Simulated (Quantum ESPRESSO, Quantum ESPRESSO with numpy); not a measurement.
## KZnCl3 (invented, perovskite type): electron mobility, acoustic against temperature, fitted and tested on a withheld row

System: KZnCl3 (invented, perovskite type), 1 K, 1 Zn and 3 Cl in the cell, space group Pm-3m. Cell as run: a = 4.863, b = 4.863, c = 4.863 Å, angles 90.0, 90.0, 90.0°, 5 atoms. From the study “KZnCl3 (invented, perovskite type): polar coupling, polarons and model mobilities”.

Method: DFT PBEsol, scalar-relativistic, plane waves, GBRV ultrasoft pseudopotentials (Quantum ESPRESSO 7.5). Settings shared by all rows: cutoff 45 Ry, fixed occupations. The continuum model cannot tell whether a carrier traps itself on a few atoms, as holes do in many halides and oxides. Two models stand side by side: the polaron model dresses the carrier and counts polar modes alone, while the relaxation-time model keeps the bare mass and adds acoustic and impurity scattering, so their mobilities need not agree. Hellwarth's formula also reads low where kT is well under the phonon energy, by about 3kT/2ħω. These are closed-form models on parabolic, isotropic bands, good for trends.

Models at n = N_ionised = 1e16 cm^-3; no intervalley or optical deformation scattering.

Computed values, one withheld:

```csv
temperature (K),"electron mobility, acoustic (cm²/Vs)"
100,95400
150,52000
200,33800
300,18400
400,12000
500,?
700,5170
```

Q: Choose a law, fit it, and give the withheld electron mobility, acoustic (temperature = 500 K).

**Law.** Phonon-limited mobilities often follow a power of the temperature over a limited range, a straight line of ln μ against ln T. Only rows from 200 K up are used. In symbols, ln μ = c0 + c1 ln T, with electron mobility, acoustic in cm²/Vs.

**Fit.** Least squares on 4 rows: the means are 5.88617 for ln T and 9.5479 for ln μ; the sums about the means are Sxx = 0.832076 and Sxy = -1.24662. So c1 = Sxy/Sxx = -1.4982 and c0 = 9.5479 − c1 × 5.88617 = 18.367.

```
temperature (K)    ln T     ln μ  computed      fit  computed − fit
            200  5.2983  10.4282     33800  33829.4           -29.4
            300  5.7038   9.8201     18400  18426.9           -26.9
            400  5.9915   9.3927     12000  11974.5            25.5
            700  6.5511   8.5506      5170   5177.8            -7.8
```

The exponent is c1 = -1.5, so μ goes as T^-1.5 over this range. This recovers the T^(−3/2) law that the deformation-potential formula has built in.

**Prediction.** At temperature = 500 K, ln T = 6.2146, the fit gives ln μ = 9.0563, so the law predicts 8572.3 cm²/Vs. The computed value is 8560 cm²/Vs, 12.3 below the prediction (0.1 % of it). The row lies between fitted rows, so this is an interpolation.

Measured cost of this study's runs, whether or not they are used above (PBEsol, KZnCl3, 5 atoms, cutoff 45 Ry), on shared hosts:

| program | run | k-mesh | dense mesh | hardware | runs | wall time |
| --- | --- | --- | --- | --- | --- | --- |
| Quantum ESPRESSO's pw.x | SCF | 4×4×4 | – | 4 MPI ranks of Intel Xeon Platinum 8488C (Sapphire Rapids) | 7 | 12 to 18 s each |
| Quantum ESPRESSO's pw.x | cell relaxation | 6×6×6 | – | 4 MPI ranks of Intel Xeon Platinum 8488C (Sapphire Rapids) | 1 | 2.2 min |
| Quantum ESPRESSO's pw.x | SCF | 6×6×6 | – | 4 MPI ranks of Intel Xeon Platinum 8488C (Sapphire Rapids) | 1 | 19 s |
| Quantum ESPRESSO's pw.x | states at fixed density | 10×10×10 | 10×10×10 | 4 MPI ranks of Intel Xeon Platinum 8488C (Sapphire Rapids) | 1 | 29 s |
| Quantum ESPRESSO's pw.x | bands at fixed density | – | – | 4 MPI ranks of Intel Xeon Platinum 8488C (Sapphire Rapids) | 8 | 3.1 to 54 s each |
| Quantum ESPRESSO's ph.x | phonons by linear response | 6×6×6 | – | 4 MPI ranks of Intel Xeon Platinum 8488C (Sapphire Rapids) | 1 | 11 min |
| Quantum ESPRESSO's dynmat.x | zone-centre modes, IR and Raman | 6×6×6 | – | 1 thread of Intel Xeon Platinum 8488C (Sapphire Rapids) | 2 | 0.57 to 0.59 s each |

Each time is that of one step. Some steps read the files of earlier runs, which need not all be listed here.

[Launcher and loader lines and one remark on files are left out of these logs.]

[Logs are printed without paths, hosts, clocks, repeated set-up lines and the standing remarks that a program may print on its own settings, such as how far it seeks lower states.]

[Hosts, paths, dates, database ids (printed as entryN), source tags and the programs' standing remarks are cut or masked in the printed files.]
